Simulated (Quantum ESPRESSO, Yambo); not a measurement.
# SbSeBr (1T monolayer (Janus)): a self-consistent loop beyond G0W0, cycle by cycle, part 2 of 2

How far does self-consistency move the gap of SbSeBr (1T monolayer (Janus))?

Quantum ESPRESSO 7.5 and Yambo 5.3.0; PBE and many-body steps on it, plane waves. Known limits of the many-body steps: not at the basis limit; no spin-orbit coupling.

So far. Step 2 (Empty states on the mesh, 6×6×1 mesh, 93 bands): On this mesh the gap is 1.232 eV. Step 4 (G0W0): The gap on the mesh goes from 1.23 eV to 2.30 eV, a correction of +1.07 eV.

## Step 5: evGW0, cycle 1

This step: evGW0 on PBE, plane waves, norm-conserving pseudopotentials.

gw2.in

```
HF_and_locXC
gw0
dyson
ppa
em1d
rim_cut
rim_w
RandQpts= 3000000
RandGvec= 100 RL
CUTGeo= "slab z"
RandGvecW= 9 RL
EXXRLvcs= 104 Ry
VXCRLvcs= 416 Ry
Chimod= "HARTREE"
% BndsRnXp
 1 | 93 |
%
NGsBlkXp= 5.5 Ry
% LongDrXp
 1 | 1 | 0 |
%
% GbndRnge
 1 | 93 |
%
DysSolver= "n"
ExtendOut
PPAPntXp= 27.21138 eV
% QPkrange
 1 | 7 | 25 | 37 |
%
GfnQPdb= "E < ./gw1/ndb.QP"
```

Run with:

```console
OMP_NUM_THREADS=1 mpirun -n 4 yambo -F gw2.in -J gw2,gw1_W -C gw2 > gw2.log
```

What it wrote:

```text
 Yambo, version 5.3.0

 [02] CORE Variables Setup
 =========================

  [... cell, symmetries and grids as in the set-up ...]

  [02.05] Energies & Occupations
  ==============================

  [X] === General ===
  [X] Electronic Temperature                        :  0.000000  0.000000 [eV K]
  [X] Bosonic    Temperature                        :  0.000000  0.000000 [eV K]
  [X] Finite Temperature mode                       : no
  [X] El. density                                   :  0.29599E+24 [cm-3]
  [X] Fermi Level                                   : -0.349020 [eV]

  [X] === Gaps and Widths ===
  [X] Conduction Band Min                           :  1.231934 [eV]
  [X] Valence Band Max                              :  0.000000 [eV]
  [X] Filled Bands                                  :   32
  [X] Empty Bands                                   :   33   93
  [X] Direct Gap                                    :  1.652163 [eV]
  [X] Direct Gap localized at k                     :  1
  [X] Indirect Gap                                  :  1.231934 [eV]
  [X] Indirect Gap between kpts                     :  2  1
  [X] Last valence band width                       :  0.881130 [eV]
  [X] 1st conduction band width                     :  1.790645 [eV]

 [03] Transferred momenta grid and indexing
 ==========================================

 IBZ Q-points                                      :   7
 BZ  Q-points                                      :   36

 K/Q-points units:
 rlu = crystal or reduced units; cc = cartesian coordinates; iku = interal k-units

 Q [1]          [rlu]:  0.000000  0.000000  0.000000
 Q [2]          [rlu]: -0.41305E-17  0.16667       0.0000
 Q [3]          [rlu]: -0.82610E-17  0.33333       0.0000
[...]
[G+QP] Indirect Gap                               :  2.301470 [eV]
  [G+QP] Indirect Gap between kpts                  :  2  1
  [G+QP] Last valence band width                    :  1.046633 [eV]
  [G+QP] 1st conduction band width                  :  1.957346 [eV]

  [coarse-grid] Minimum Bare Gap        [ev]:  1.231934
  [coarse-grid] Minimum Gap Correction  [ev]:  1.069536

  Eqp @ K [1]
  -191.1998 -135.5399 -135.5399 -135.5154 -133.2380  -89.9714  -89.9714  -89.9705
  -55.80496 -55.79277 -55.79277 -55.75593 -55.75593 -43.72131 -43.72131 -43.69826
  -43.69826 -43.69013 -27.19022 -27.19022 -27.18693 -27.18016 -27.18016 -13.77094
[...]
Eqp @ K [2]
[...]
Eqp @ K [3]
[...]
Eqp @ K [4]
[...]
Eqp @ K [5]
[...]
Eqp @ K [6]
[...]
Eqp @ K [7]
[...]
11.71066  11.81701  13.24803  13.30251  13.79857  13.97062  14.01653  14.74955
   14.86920  15.11896  15.50034  16.22954  16.48495  16.50645  16.84021  17.07127

 [08] Dipoles
 ============

  [08.01] Setup: observables and procedures
  =========================================

 [09] Dynamic Dielectric Matrix (PPA)
 ====================================

  Sc/G bands                                       :    1   93
  Sc/G damping                                     :  0.100000 ev
  Sc bands terminator                              : no
  Sx RL components                                 :  26265

  QP @ state[ 1 ] K range                          :   1   7
  QP @ state[ 1 ] b range                          :   25   37
  GF energies kind                                 : Perdew, Burke & Ernzerhof(X)+Perdew, Burke & Ernzerhof(C)+ E < ./gw1/ndb.QP + @E Fit
  GF WF`s kind                                     : Perdew, Burke & Ernzerhof(X)+Perdew, Burke & Ernzerhof(C)
  Xs energies kind                                 : Perdew, Burke & Ernzerhof(X)+Perdew, Burke & Ernzerhof(C)
  Xs WF`s kind                                     : Perdew, Burke & Ernzerhof(X)+Perdew, Burke & Ernzerhof(C)

 [16] Game Over & Game summary
```

This step gave:

```
quasiparticle gap on the mesh                         : 2.469 eV
gap of the density functional on the mesh             : 1.232 eV
k of the valence top                                  : 0, 0.1667, 0
k of the conduction bottom                            : 0, 0, 0
least direct quasiparticle gap on the computed points : 2.780 eV
Z at the valence top                                  : 0.7582
Z at the conduction bottom                            : 0.7960
```

Against G0W0 in Yambo (6×6×1 mesh, 93 bands, screening to 74.8 eV, Godby-Needs plasmon pole), the gap moves by +0.168 eV.

The program's own table gives 2.687 eV, which is too large where the input levels are shifted: this version takes Σc at the unshifted level E₀, yet steps from the shifted one. The value above is the Newton step from E₀, E₀ + Z(Σc + Σx − Vxc), rebuilt from the printed columns.

## Step 6: evGW0, cycle 2

The corrected levels of the last cycle go back in.

gw3.in, as its differences from gw2.in of step 5:

```diff
@@ -30,2 +30,2 @@
 %
-GfnQPdb= "E < ./gw1/ndb.QP"
+GfnQPdb= "E < ./gw2_fix/ndb.QP"
```

Run with:

```console
OMP_NUM_THREADS=1 mpirun -n 4 yambo -F gw3.in -J gw3,gw1_W -C gw3 > gw3.log
```

What it wrote:

```text
 Yambo, version 5.3.0

 [02] CORE Variables Setup
 =========================

  [... cell, symmetries and grids as in the set-up ...]

  [02.05] Energies & Occupations
  ==============================

  [X] === General ===
  [X] Electronic Temperature                        :  0.000000  0.000000 [eV K]
  [X] Bosonic    Temperature                        :  0.000000  0.000000 [eV K]
  [X] Finite Temperature mode                       : no
  [X] El. density                                   :  0.29599E+24 [cm-3]
[...]
Sx RL components                                 :  26265

  QP @ state[ 1 ] K range                          :   1   7
  QP @ state[ 1 ] b range                          :   25   37
  GF energies kind                                 : Perdew, Burke & Ernzerhof(X)+Perdew, Burke & Ernzerhof(C)+ E < ./gw1/ndb.QP + @E Fit+ E < ./gw2_fix/
  GF WF`s kind                                     : Perdew, Burke & Ernzerhof(X)+Perdew, Burke & Ernzerhof(C)
  Xs energies kind                                 : Perdew, Burke & Ernzerhof(X)+Perdew, Burke & Ernzerhof(C)
  Xs WF`s kind                                     : Perdew, Burke & Ernzerhof(X)+Perdew, Burke & Ernzerhof(C)

 [16] Game Over & Game summary
```

This step gave:

* quasiparticle gap on the mesh: 2.493 eV
* gap of the density functional on the mesh: 1.232 eV
* k of the valence top: 0, 0.1667, 0
* k of the conduction bottom: 0, 0, 0
* least direct quasiparticle gap on the computed points: 2.802 eV

Against the cycle before, the gap moves by +0.024 eV.

The program's own table gives 2.741 eV, which is too large where the input levels are shifted: this version takes Σc at the unshifted level E₀, yet steps from the shifted one. The value above is the Newton step from E₀, E₀ + Z(Σc + Σx − Vxc), rebuilt from the printed columns.

## Step 7: Side by side

```tsv
run	mesh	bands	screening cutoff (eV)	DFT gap (eV)	gap on the mesh (eV)	direct (eV)
G0W0	6×6×1	93	74.8	1.232	2.301	2.624
evGW0, cycle 1	6×6×1	93	74.8	1.232	2.469	2.780
evGW0, cycle 2	6×6×1	93	74.8	1.232	2.493	2.802
```

## Step 8: Summary of results

| Quantity | Value |
| --- | --- |
| G0W0 | 2.301 eV |
| evGW0, cycle 1 | 2.469 eV |
| evGW0, cycle 2 | 2.493 eV |
| known limits | not at the basis limit; no spin-orbit coupling |

evGW0 ends at 2.49 eV, +0.19 eV from G0W0, after 2 cycles; the last moved the gap by 0.024 eV. Bands and cutoff are finite, so the gap is not at the basis limit. The miss can reach some tenths of an eV and take either sign; the mesh is an error of its own. The many-body steps are scalar-relativistic: spin-orbit coupling is not in them.

[Paths, hosts, dates, memory and timing lines, banners, echoed tables and standing remarks are left out of the program output.]

[Logs are printed without paths, hosts, clocks, repeated set-up lines and the standing remarks that a program may print on its own settings, such as how far it seeks lower states.]

[Runs of the session that timed out or met a known fault of the program may be left out.]

[Hosts, paths, dates, database ids (printed as entryN), source tags and the programs' standing remarks are cut or masked in the printed files.]
